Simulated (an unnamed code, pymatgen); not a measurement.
# From a powder pattern to the unit cell

The list is the powder pattern of one crystalline phase, taken with neutrons of λ = 1.1545 Å. Its formula is KBe2Te2.

The pattern is calculated, not measured: kinematic powder neutron diffraction, constant wavelength, bound coherent scattering lengths of natural elements, Lorentz factor 1/(sin² θ cos θ), nuclear scattering alone (pymatgen; isotropic B of 0.88 Å² (Te), 0.99 Å² (K) and 1.35 Å² (Be)). Listed are the 25 strongest lines between 0° and 60°.

2θ in degrees (relative intensity): 9.724 (100), 19.518 (11), 21.088 (71), 23.603 (53), 29.162 (63), 30.524 (69), 32.107 (34), 36.491 (11), 36.735 (87), 37.397 (44), 39.634 (7.4), 43.711 (32), 44.889 (16), 45.505 (8.1), 47.590 (10), 48.289 (5.8), 49.015 (12), 50.145 (6.2), 50.269 (20), 50.835 (17), 53.410 (34), 57.598 (14), 58.382 (63), 58.850 (17), 59.850 (16)

Q: What are the crystal system, the lattice parameters and the possible space groups?

A cell with tetragonal axes accounts for every line: 1/d² = (h² + k²)/a² + l²/c². Least squares over the listed lines gives 1/a² = 0.051986 and 1/c² = 0.005389 Å⁻².

| 2θ (°) | 1/d² obs | hkl | 1/d² calc |
| --- | --- | --- | --- |
| 9.724 | 0.02156 | 002 | 0.02156 |
| 19.518 | 0.08623 | 004 | 0.08623 |
| 21.088 | 0.10049 | 103 | 0.10049 |
| 23.603 | 0.12553 | 112 | 0.12553 |
| 29.162 | 0.19020 | 114 | 0.19020 |
| 30.524 | 0.20795 | 200 | 0.20794 |
| 32.107 | 0.22949 | 202 | 0.22950 |
| 36.491 | 0.29418 | 204 | 0.29417 |
| 36.735 | 0.29799 | 116 | 0.29798 |
| 37.397 | 0.30844 | 213 | 0.30843 |
| 39.634 | 0.34492 | 008 | 0.34491 |
| 43.711 | 0.41589 | 220 | 0.41589 |
| 44.889 | 0.43744 | 222 | 0.43745 |
| 45.505 | 0.44889 | 118 | 0.44888 |

(The table shows the first 14 lines; the rest index alike.) Cell: a = 4.3859 Å, c = 13.6219 Å; volume 262.0 Å³.

All indices obey h+k+l=2n, so the lattice is body-centred (I). The space group sets no further condition on zones or rows. Absences alone leave I4, I-4, I4/m, I422, I4mm, I-4m2, I-42m and I4/mmm; intensities must choose among them.

In the model, 2 formula units of KBe2Te2 fill the cell, 26.2 Å³ a site, density 3.96 g/cm³.

The structure behind the pattern is KBe2Te2 in I4/mmm (no. 139):

| site | atom | x | y | z |
| --- | --- | --- | --- | --- |
| 4e | Te | 0 | 0 | 0.3436 |
| 2a | K | 0 | 0 | 0 |
| 4d | Be | 1/2 | 0 | 1/4 |

The structure is made up (other elements in a known structure type) and was relaxed with DFT (r2SCAN) in that symmetry; it need not be stable.

Run times and hardware (KBe2Te2), all on 4 threads of Arm Neoverse V2, shared host:

| program | run | level | atoms | k-mesh | cutoff | wall time |
| --- | --- | --- | --- | --- | --- | --- |
| pymatgen | neutron powder pattern | – | – | – | – | 1 s |
| unnamed code | cell relaxation | r2SCAN | 5 | 10×10×10 | 500 eV | 79 s |

[A formula made up here can match a known compound.]
